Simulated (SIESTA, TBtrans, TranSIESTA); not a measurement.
# Green-function transport: 11 atomic layers of GaAs(001), As-terminated, between Au(100) leads (relaxed at zero bias, lead layers held), part 2 of 4

A study of how the conductance of 11 atomic layers of GaAs(001), As-terminated, between Au(100) leads (relaxed at zero bias, lead layers held) changes with the level of theory. The current runs along the third cell vector; the first and last atoms are layers of the leads.

SIESTA 5.4.2, TranSIESTA 5.4.2 and TBtrans 5.4.2; PBE, numerical atomic orbitals (DZP), PseudoDojo norm-conserving files converted to PSML; other levels are named step by step (the session's first sound run).

So far. Step 2 (Relaxation with the leads held): The path lists 7 of the run's 8 geometries; the energy of the last one is missing from the table. From the first geometry to the last the energy changes by -0.365 eV. Step 3 (The electrode): SIESTA lists orbital radii in bohr. The longest on the lead's atoms, 6.13 bohr, is 3.24 Å, so two such orbitals overlap up to 6.49 Å; the nearest atoms of layers two apart are 10.63 Å apart.

**4. Self-consistent junction, 0 V**

This step: PBE, numerical atomic orbitals (DZP), PseudoDojo norm-conserving files converted to PSML; open system by non-equilibrium Green functions (TranSIESTA 5.4.2).

System of this step: 11 atomic layers of GaAs(001), As-terminated, between Au(100) leads as built, then relaxed. The cell holds 37 atoms: 26 Au, 6 As and 5 Ga. Cell: a = 4.170 Å, b = 4.170 Å, c = 42.270 Å, α = 90.0°, β = 90.0°, γ = 90.0°. Regions: left electrode layer, 8 atoms (8 Au); scattering region, 21 atoms (10 Au, 6 As and 5 Ga); right electrode layer, 8 atoms (8 Au). The structure's axis is c.

The scattering region is made self-consistent with the leads attached; the density comes from a contour in the complex plane, and the charge is free to flow in or out.

File DEV.fdf:

```
SystemLabel DEV
NumberOfAtoms 37
NumberOfSpecies 3
%block ChemicalSpeciesLabel
  1 79 Au
  2 33 As
  3 31 Ga
%endblock ChemicalSpeciesLabel
LatticeConstant 1.0 Ang
%block LatticeVectors
  4.170000 0.000000 0.000000
  0.000000 4.170000 0.000000
  0.000000 0.000000 42.269682
%endblock LatticeVectors
AtomicCoordinatesFormat Ang
%block AtomicCoordinatesAndAtomicSpecies
  0.000000 0.000000 1.042500 1
  2.085000 2.085000 1.042500 1
  2.085000 0.000000 3.127500 1
  0.000000 2.085000 3.127500 1
  0.000000 0.000000 5.212500 1
  2.085000 2.085000 5.212500 1
  2.085000 0.000000 7.297500 1
  0.000000 2.085000 7.297500 1
  -0.000000 0.000000 9.322296 1
  2.085000 2.085000 9.304082 1
  2.085000 -0.000000 11.221035 1
  -0.000000 2.085000 11.519922 1
  -0.000000 -0.000000 13.113663 2
  2.085000 -0.000000 14.542630 3
  2.085000 2.085000 15.921531 2
  0.000000 2.085000 17.316483 3
  -0.000000 0.000000 18.701368 2
  2.085000 0.000000 20.092372 3
  2.085000 2.085000 21.483587 2
  0.000000 2.085000 22.868676 3
  -0.000000 -0.000000 24.263116 2
  2.085000 -0.000000 25.640522 3
  2.085000 2.085000 27.071233 2
  2.085000 0.000000 28.964479 1
  0.000000 2.085000 28.667036 1
  -0.000000 -0.000000 30.891101 1
  2.085000 2.085000 30.873408 1
  2.085000 -0.000000 32.922277 1
  0.000000 2.085000 32.927104 1
  0.000000 0.000000 34.972182 1
  2.085000 2.085000 34.972182 1
  2.085000 0.000000 37.057182 1
  0.000000 2.085000 37.057182 1
  0.000000 0.000000 39.142182 1
  2.085000 2.085000 39.142182 1
  2.085000 0.000000 41.227182 1
  0.000000 2.085000 41.227182 1
%endblock AtomicCoordinatesAndAtomicSpecies
XC.Functional GGA
XC.Authors PBE
PAO.BasisSize DZP
PAO.EnergyShift 0.01 Ry
PAO.SplitNorm 0.15
Mesh.Cutoff 300 Ry
ElectronicTemperature 300 K
Spin non-polarized
MaxSCFIterations 200
SCF.MustConverge true
SCF.DM.Tolerance 0.002
SCF.H.Tolerance 0.03 eV
TS.SCF.DM.Tolerance 0.0001
TS.SCF.H.Tolerance 2.205e-04 Ry
SCF.Mixer.Method Pulay
SCF.Mixer.Weight 0.05
SCF.Mixer.History 10
WriteMullikenPop 1
%block kgrid.MonkhorstPack
  6 0 0 0.0
  0 6 0 0.0
  0 0 2 0.0
%endblock kgrid.MonkhorstPack
%block TS.Elecs
  Left
  Right
%endblock TS.Elecs
%block TS.Elec.Left
  HS ELEC.TSHS
  DM-init bulk
  chemical-potential Left
  semi-inf-direction -A3
  electrode-position 1
  bulk true
  Eta 0.0001 eV
  Out-of-core true
  tbt.Out-of-core false
%endblock TS.Elec.Left
%block TS.Elec.Right
  HS ELEC.TSHS
  DM-init bulk
  chemical-potential Right
  semi-inf-direction +A3
  electrode-position end -1
  bulk true
  Eta 0.0001 eV
  Out-of-core true
  tbt.Out-of-core false
%endblock TS.Elec.Right
%block TS.ChemPots
  Left
  Right
%endblock TS.ChemPots
%block TS.ChemPot.Left
  mu V/2
  contour.eq
    begin
      C-Left
      T-Left
    end
%endblock TS.ChemPot.Left
%block TS.Contour.C-Left
  part circle
  from -130.0 eV + V/2 to -10 kT + V/2
  points 40
  method g-legendre
%endblock TS.Contour.C-Left
%block TS.Contour.T-Left
  part tail
  from prev to inf
  points 10
  method g-fermi
%endblock TS.Contour.T-Left
%block TS.ChemPot.Right
  mu -V/2
  contour.eq
    begin
      C-Right
      T-Right
    end
%endblock TS.ChemPot.Right
%block TS.Contour.C-Right
  part circle
  from -130.0 eV - V/2 to -10 kT - V/2
  points 40
  method g-legendre
%endblock TS.Contour.C-Right
%block TS.Contour.T-Right
  part tail
  from prev to inf
  points 10
  method g-fermi
%endblock TS.Contour.T-Right
TS.Elecs.Neglect.Principal true
TS.Contours.Eq.Pole 2.5 eV
%block TS.Contours.nEq
  neq
%endblock TS.Contours.nEq
%block TS.Contour.nEq.neq
  part line
  from -|V|/2 - 5 kT to |V|/2 + 5 kT
  delta 0.02 eV
  method mid-rule
%endblock TS.Contour.nEq.neq
Diag.ParallelOverK true
SaveElectrostaticPotential true
DM.UseSaveDM true
SolutionMethod transiesta
TS.Voltage 0 eV
TS.SCF.dQ.Converge false
TS.Contours.nEq.Eta 0.005 eV
```

The run is started by

```bash
$ OMP_NUM_THREADS=1 mpirun -n 8 siesta DEV.fdf > dzp.scf0.out
```

What it wrote:

```text
[set-up: chosen lines alone; mixer, timer, moment and ruler lines and repeats of a warning are left out throughout]
                           *  WELCOME TO SIESTA  *
reinit: Reading from file DEV.fdf
reinit: System Label: DEV
Semicore shell(s) with  8 electrons included in the valence for Au
Semicore shell(s) with 10 electrons included in the valence for As
Semicore shell(s) with 10 electrons included in the valence for Ga
# WARNING: This information might be incomplete!
siesta: System type = bulk
initatomlists: Number of atoms, orbitals, and projectors:     37   692   848
redata: Spin configuration                          = none
redata: Mesh Cutoff                                 =   300.0000 Ry
redata: Max. number of SCF Iter                     =      200
Total number of electrons:   649.000000
siesta: k-grid: Number of k-points = 46
Electrode: Left has very few k-points in the semi-infinite direction, at least 20 is recommended.
ts: Voltage                                         =    0.0000 Volts
ts: Electronic temperature                          =  300.000000 K
ts: Solution method                                 =    BTD
ts:           >> Electrodes <<
ts: >> Left
ts:   Semi-infinite direction for electrode         = negative wrt. E3
ts:   Chemical shift                                =    0.000000 eV
ts:   Electronic temperature                        =  300.000000 K
ts:   Bulk H, S in electrode region                 =    T
ts: >> Right
ts:   Semi-infinite direction for electrode         = positive wrt. E3
ts:   Chemical shift                                =    0.000000 eV
ts:   Electronic temperature                        =  300.000000 K
ts:   Bulk H, S in electrode region                 =    T
ts:            >> Residual contour <<
ts:    Number of poles                              =   16
ts:          >> Equilibrium contour <<
 Left principal cell is perfect!
 Right principal cell is perfect!
Attempting to read DM, EDM from TSDE file... Failed...
Attempting to read DM from file... Failed...
transiesta: Initialization run using siesta
InitMesh: MESH = 48 x 48 x 450 = 1036800
InitMesh: Mesh cutoff (required, used) =   300.000   313.234 Ry
[...]
iscf     Eharris(eV)        E_KS(eV)     FreeEng(eV)     dDmax    Ef(eV) dHmax(eV)
   scf:    1  -122741.429211  -129259.189900  -129259.276074  1.714794 -0.295536705.674961
   scf:    2   413403.569942    35267.288660    35267.223245 23.858773 15.970119**********
   scf:    3  -142368.340607  -132293.201894  -132293.240888 23.937313  0.021500147.529083
   scf:    4  -132398.712852  -132429.068727  -132429.096456  0.407358  0.171246 82.228451
   scf:    5  -132463.692169  -132466.270646  -132466.297531  0.110425  0.106811 44.469378
   scf:    6  -132496.049561  -132482.223354  -132482.248659  0.147795 -0.169279 46.615264
   scf:    7  -132501.845794  -132493.827293  -132493.853285  0.155879 -0.705846 55.840133
   scf:    8  -132531.891475  -132515.822523  -132515.846343  0.252878 -1.615994 44.385016
   scf:    9  -132530.156862  -132523.760402  -132523.788307  0.073289 -1.843220 29.899049
   scf:   10  -132527.132311  -132529.478532  -132529.504569  0.137675 -2.230635  6.324859
   scf:   11  -132529.340754  -132529.555776  -132529.583209  0.049389 -2.209251  6.895565
   scf:   12  -132529.288828  -132529.854877  -132529.882785  0.028507 -2.207653  4.087202
   scf:   13  -132529.749811  -132529.992923  -132530.020668  0.031285 -2.265664  1.964726
   scf:   14  -132530.032479  -132530.046393  -132530.074353  0.012682 -2.254447  0.762871
   scf:   15  -132530.034120  -132530.044689  -132530.072714  0.007604 -2.256639  1.315399
   scf:   16  -132530.059199  -132530.053427  -132530.081584  0.005180 -2.265716  0.633198
   scf:   17  -132530.059682  -132530.058026  -132530.086167  0.003558 -2.266267  0.256437
   scf:   18  -132530.058608  -132530.058432  -132530.086562  0.001209 -2.270413  0.092919
   scf:   19  -132530.058878  -132530.058703  -132530.086843  0.001767 -2.274656  0.091402
   scf:   20  -132530.058759  -132530.058748  -132530.086893  0.000291 -2.274361  0.042989
   scf:   21  -132530.058818  -132530.058788  -132530.086943  0.000488 -2.275343  0.034133
   scf:   22  -132530.058885  -132530.058847  -132530.087017  0.000737 -2.274773  0.028153
SCF Convergence by DM+H criterion
max |DM_out - DM_in|         :     0.0007370552
max |H_out - H_in|      (eV) :     0.0281534993
SCF cycle converged after 22 iterations
[...]
*  WELCOME TO TRANSIESTA  *
[...]
transiesta: Initializing bulk DM in electrodes.
[...]
transiesta: Charge distribution, target =    649.00000
Total charge                  [Q]  :    649.01102
Device                        [D]  :    343.86310
Left                          [E1] :   150.85302
Left                 / device [C1] :     1.14513
Right                         [E2] :   150.85302
Right                / device [C2] :     1.14977
Other                         [O]  :      1.14698
Excess charge                [dQ]  :  1.10214E-02
ts-q:         D        E1        C1        E2        C2         dQ
ts-q:   344.285   150.853     1.483   150.853     1.400  0.102E+01
[...]
iscf     Eharris(eV)        E_KS(eV)     FreeEng(eV)     dDmax    Ef(eV) dHmax(eV)
[... further lines left out ...]
ts-q:   343.838   150.853     1.193   150.853     1.184  0.683E-01
ts-scf:    7  -152075.213324  -152075.631378  -152075.631378  0.006910 -2.274773  0.287673
ts-q:   343.855   150.853     1.178   150.853     1.175  0.608E-01
ts-scf:    8  -152075.113134  -152075.373249  -152075.373249  0.004844 -2.274773  0.143494
ts-q:   343.854   150.853     1.174   150.853     1.172  0.530E-01
ts-scf:    9  -152075.219081  -152075.295873  -152075.295873  0.001529 -2.274773  0.160332
ts-q:   343.860   150.853     1.176   150.853     1.173  0.619E-01
ts-scf:   10  -152075.628539  -152075.463046  -152075.463046  0.002470 -2.274773  0.078323
ts-q:   343.833   150.853     1.154   150.853     1.161  0.668E-03
ts-scf:   11  -152074.271280  -152074.869002  -152074.869002  0.012174 -2.274773  0.716901
ts-q:   343.852   150.853     1.177   150.853     1.173  0.556E-01
ts-scf:   12  -152076.492869  -152075.689739  -152075.689739  0.008490 -2.274773  0.076636
ts-q:   343.853   150.853     1.175   150.853     1.172  0.537E-01
ts-scf:   13  -152075.524353  -152075.607057  -152075.607057  0.000746 -2.274773  0.072785
ts-q:   343.851   150.853     1.177   150.853     1.173  0.538E-01
ts-scf:   14  -152075.875660  -152075.741391  -152075.741391  0.001335 -2.274773  0.018067
ts-q:   343.851   150.853     1.177   150.853     1.173  0.542E-01
ts-scf:   15  -152075.774376  -152075.757906  -152075.757906  0.000092 -2.274773  0.003945
ts-q:   343.851   150.853     1.177   150.853     1.173  0.542E-01
ts-scf:   16  -152075.760093  -152075.758998  -152075.758998  0.000072 -2.274773  0.005471
ts-q:   343.851   150.853     1.177   150.853     1.173  0.542E-01
ts-scf:   17  -152075.774269  -152075.766632  -152075.766632  0.000127 -2.274773  0.001291
ts-q:   343.851   150.853     1.177   150.853     1.173  0.542E-01
ts-scf:   18  -152075.759321  -152075.762976  -152075.762976  0.000064 -2.274773  0.001187
SCF Convergence by DM+H criterion
max |DM_out - DM_in|         :     0.0000641504
max |H_out - H_in|      (eV) :     0.0011871920
     Q(TS) - Q(dev)          :     0.0541587656
SCF cycle converged after 18 iterations
[...]
siesta: E_KS(eV) =          -132530.1389
[...]
Max    2.039467    constrained
[...]
Max    2.039467    constrained
[...]
transiesta: Charge distribution, target =    649.00000
Total charge                  [Q]  :    649.05416
Device                        [D]  :    343.85129
Left                          [E1] :   150.85302
Left                 / device [C1] :     1.17712
Right                         [E2] :   150.85302
Right                / device [C2] :     1.17273
Other                         [O]  :      1.14698
Excess charge                [dQ]  :  5.41588E-02
[...]
siesta: Final energy (eV):
siesta:  Band Struct. =  -20091.044481
siesta:       Kinetic =   51047.123765
siesta:       Hartree =  148078.711819
siesta:         Edftu =       0.000000
siesta:       Eso     =       0.000000
siesta:    Ext. field =       0.000000
siesta:         Exch. =  -23728.361178
siesta:         Corr. =   -1420.155716
siesta:     Bulk bias =       0.000000
siesta:   Exch.-corr. =  -25148.516894
siesta:  Ion-electron = -349621.090339
siesta:       Ion-ion =   43113.632739
siesta:       Ekinion =       0.000000
siesta: D3 dispersion =       0.000000
siesta:         Total = -132530.138910
ts:         E-dN  =       0.000000
ts:     Band Stru =   -9899.323120
ts:       Kinetic =   32580.435213
ts:      Ion-elec = -350700.025853
ts:         Total = -152075.762976
siesta:         Fermi =      -2.274773
[...]
WARNING: BASIS_ENTHALPY and BASIS_HARRIS_ENTHALPY files are deprecated. They will be removed in future releases.
[...]
Job completed
Job completed
```

Elapsed: 5.4 min, on 8 MPI ranks of Arm Neoverse V2, shared host; peak memory 2.5 GiB.

This step gave:

* orbitals: 692
* excess charge of the open region: 0.0542 e

The open region is not held to a fixed charge; it ends 0.054 electron over neutrality, which can shift levels.

**5. T(E) at 0 V**

This step: PBE, numerical atomic orbitals (DZP), PseudoDojo norm-conserving files converted to PSML; open system by non-equilibrium Green functions (TBtrans 5.4.2).

T(E) comes from the Green function of the saved Hamiltonian with both leads attached, energy by energy.

File TBT.fdf:

```
TS.Voltage 0 eV
%block TBT.k
  12 0 0 0.0
  0 12 0 0.0
  0 0 1 0.0
%endblock TBT.k
%block TBT.Contour.line
  from -0.62 eV to 0.62 eV
  delta 0.04 eV
  method mid-rule
%endblock TBT.Contour.line
TBT.T.Bulk true
TBT.DOS.Gf true
TBT.T.Eig 0
TBT.Elecs.Eta 0.0001 eV
%include DEV.fdf
```

The run is started by

```bash
$ OMP_NUM_THREADS=1 mpirun -n 8 tbtrans TBT.fdf > dzp.tbt0.out
```

What it wrote:

```text
[set-up: chosen lines alone; mixer, timer, moment and ruler lines and repeats of a warning are left out throughout]
                           *  WELCOME TO TBtrans  *
reinit: Reading from file TBT.fdf
reinit: System Label: DEV
tbt: Number of transport k-points = 74
tbt: Electronic temperature (reference)             =  300.0000 K
tbt: No applied bias
tbt:           >> Electrodes <<
tbt: >> Left
tbt:   Chemical shift                               =    0.000000 eV
tbt:   Electronic temperature                       =  300.000000 K
tbt:   Electrode self-energy imaginary Eta          =  0.1000E-03 eV
tbt: >> Right
tbt:   Chemical shift                               =    0.000000 eV
tbt:   Electronic temperature                       =  300.000000 K
tbt:   Electrode self-energy imaginary Eta          =  0.1000E-03 eV
ts:              >> TBtrans contour <<
 Left principal cell is perfect!
 Right principal cell is perfect!
Region (21): [A]-device
  [ 9 -- 29 ]
  [ 1 -- 8 ]
  [ 9 -- 14 ]
  [ 30 -- 37 ]
  [ 23 -- 29 ]
Region (4): [TRI] device region
tbt: [memory] sum of electrode and sparse: 12.457 MB
tbt: Estimated file size of DEV.TBT.nc: 6.091 MB
[...]
Currents (ensure entire Fermi function window):
Left -> Right, V [V] / I [A]:  0.00000     V /  0.00000     A
Left -> Right, V [V] / P [W]:  0.00000     V /  0.00000     W
```

Run time: 1.7 min. Hardware: 8 MPI ranks; peak memory 0.44 GiB.

Numbers from this step:

```yaml
transmission_at_the_fermi_level: 0.07331
open_channels_of_the_lead: 1.923
conductance: 0.08070 G₀
conductance_per_area: 3.60e13 S/m²
```

One spin. The transmission by energy, zero at the Fermi level:

energy (eV), transmission and a bar from the least value:
```
   -0.600      0.037 
   -0.560      0.040 #
   -0.480      0.043 ##
   -0.440      0.043 ##
   -0.360      0.053 ####
   -0.320      0.057 #####
   -0.240      0.070 #########
   -0.200      0.069 #########
   -0.160      0.067 ########
   -0.080      0.074 ##########
   -0.040      0.091 ###############
    0.000      0.073 ##########
    0.040      0.086 ##############
    0.080      0.081 ############
    0.160      0.088 ##############
    0.200      0.103 ##################
    0.240      0.112 #####################
    0.320      0.115 ######################
    0.360      0.117 ######################
    0.400      0.144 ##############################
    0.440      0.124 ########################
    0.480      0.118 #######################
    0.560      0.119 #######################
    0.600      0.122 ########################
```

At the mean Fermi level; k in fractions of b1, b2. Transmission by k, the first 40 of 74 rows:

```tsv
k1	k2	weight	t
-0.4167	0	0.01389	0.4291
-0.3333	0	0.01389	0.2709
-0.25	0	0.01389	0.2742
-0.1667	0	0.01389	0.1093
-0.08333	0	0.01389	0.414
0	0	0.006944	0.9901
0.5	0	0.006944	0.5575
-0.4167	0.08333	0.01389	0.0424
-0.3333	0.08333	0.01389	0.03621
-0.25	0.08333	0.01389	0.04522
-0.1667	0.08333	0.01389	0.01016
-0.08333	0.08333	0.01389	0.2919
0	0.08333	0.01389	0.4174
0.08333	0.08333	0.01389	0.2919
0.1667	0.08333	0.01389	0.01016
0.25	0.08333	0.01389	0.04522
0.3333	0.08333	0.01389	0.03621
0.4167	0.08333	0.01389	0.0424
0.5	0.08333	0.01389	0.05394
-0.4167	0.1667	0.01389	9.83e-4
-0.3333	0.1667	0.01389	0.002057
-0.25	0.1667	0.01389	0.002467
-0.1667	0.1667	0.01389	0.005472
-0.08333	0.1667	0.01389	0.007052
0	0.1667	0.01389	0.1157
0.08333	0.1667	0.01389	0.007052
0.1667	0.1667	0.01389	0.005472
0.25	0.1667	0.01389	0.002467
0.3333	0.1667	0.01389	0.002057
0.4167	0.1667	0.01389	9.83e-4
0.5	0.1667	0.01389	9.74e-6
-0.4167	0.25	0.01389	8.48e-4
-0.3333	0.25	0.01389	4.20e-4
-0.25	0.25	0.01389	1.35e-5
-0.1667	0.25	0.01389	0.002258
-0.08333	0.25	0.01389	0.03964
0	0.25	0.01389	0.2572
0.08333	0.25	0.01389	0.03964
0.1667	0.25	0.01389	0.002258
0.25	0.25	0.01389	1.35e-5
```

Mulliken DOS an atom, one spin over height of the atomic layer and energy from the Fermi level.

Ten even steps from '_' (0.020 states/eV) to '@' (0.456 states/eV), each cell a mean:
```
::::::....__________....::::::::
::::::....____________..::::::::
::::::....__________....::::::::
--==@@::..__________..::@@==::--
----**::..__________..::**--::--
--==%%--..__________..::==------
::::--....__________....::::----
::::==....__________..::**--::::
::::::....__________....--::::::
::::--....__________....--::::::
----==....__________..::%%==----
----==....__________....==--::--
::--==....__________....==::::--
::--==....__________....==::::::
::--==....__________....==--::::
--==**....__________....##==----
::--==....__________....==--::--
::--==....__________....==----::
::::--....__________....==--::::
::::--....__________....--::::::
::::--....__________....--::::::
::::--....__________....--::::::
```
Columns: height of the atomic layer (Å) from 9.31 to 32.9 (not evenly spaced); rows upwards: energy from the Fermi level (eV) from -0.6 to 0.6.

One spin. Open channels of the lead against energy, zero at the Fermi level:

energy (eV), open channels of the lead and a bar from the least value:
```
   -0.600       1.70 
   -0.560       1.70 
   -0.520       1.76 ######
   -0.480       1.76 ######
   -0.440       1.78 #########
   -0.400       1.78 #########
   -0.360       1.78 #########
   -0.320       1.76 ######
   -0.280       1.81 ############
   -0.240       1.81 ############
   -0.200       1.81 ############
   -0.160       1.81 ############
   -0.120       1.87 ##################
   -0.080       1.92 ########################
   -0.040       1.92 ########################
    0.000       1.92 ########################
    0.040       1.92 ########################
    0.080       1.87 ##################
    0.120       1.87 ##################
    0.160       1.92 ########################
    0.200       1.92 ########################
    0.240       1.92 ########################
    0.280       1.92 ########################
    0.320       1.98 ##############################
    0.360       1.98 ##############################
    0.400       1.98 ##############################
    0.440       1.98 ##############################
    0.480       1.92 ########################
    0.520       1.92 ########################
    0.560       1.98 ##############################
    0.600       1.98 ##############################
```

One spin; device region. Table of density of states, device by energy, zero at the Fermi level; read off at these points:

```tsv
energy (eV)	density of states, device (states/eV)
-0.600	2.16
-0.560	2.12
-0.520	2.10
-0.480	2.11
-0.440	2.18
-0.400	2.31
-0.360	2.52
-0.320	2.56
-0.280	2.51
-0.240	3.29
-0.200	2.36
-0.160	2.29
-0.120	2.29
-0.080	2.33
-0.040	2.47
0.000	2.28
0.040	3.43
0.080	2.08
0.120	2.03
0.160	1.96
0.200	2.65
0.240	2.12
0.280	2.36
0.320	3.30
0.360	2.28
0.400	4.66
0.440	2.53
0.480	1.94
0.520	1.95
0.560	1.97
0.600	1.99
```

The conductance is 0.0807 G0. That is a thermal mean; T at the Fermi level itself gives 0.0733 G0, and T(E) is not smooth near it. By hand: With G0 = 2e²/h = 77.48 µS, G = 0.0807 × 77.48 µS = 6.25 µS, a resistance of 160 kΩ a cell. Per area that is a resistance of 0.0278 Ω µm².

[end of part 2 of 4]

[Logs are printed without paths, hosts, clocks, repeated set-up lines and the standing remarks that a program may print on its own settings, such as how far it seeks lower states.]

[Hosts, paths, dates, database ids (printed as entryN), source tags and the programs' standing remarks are cut or masked in the printed files.]

[The hand estimate by Mott's formula is printed only where it lies within 25 % of the full integral.]
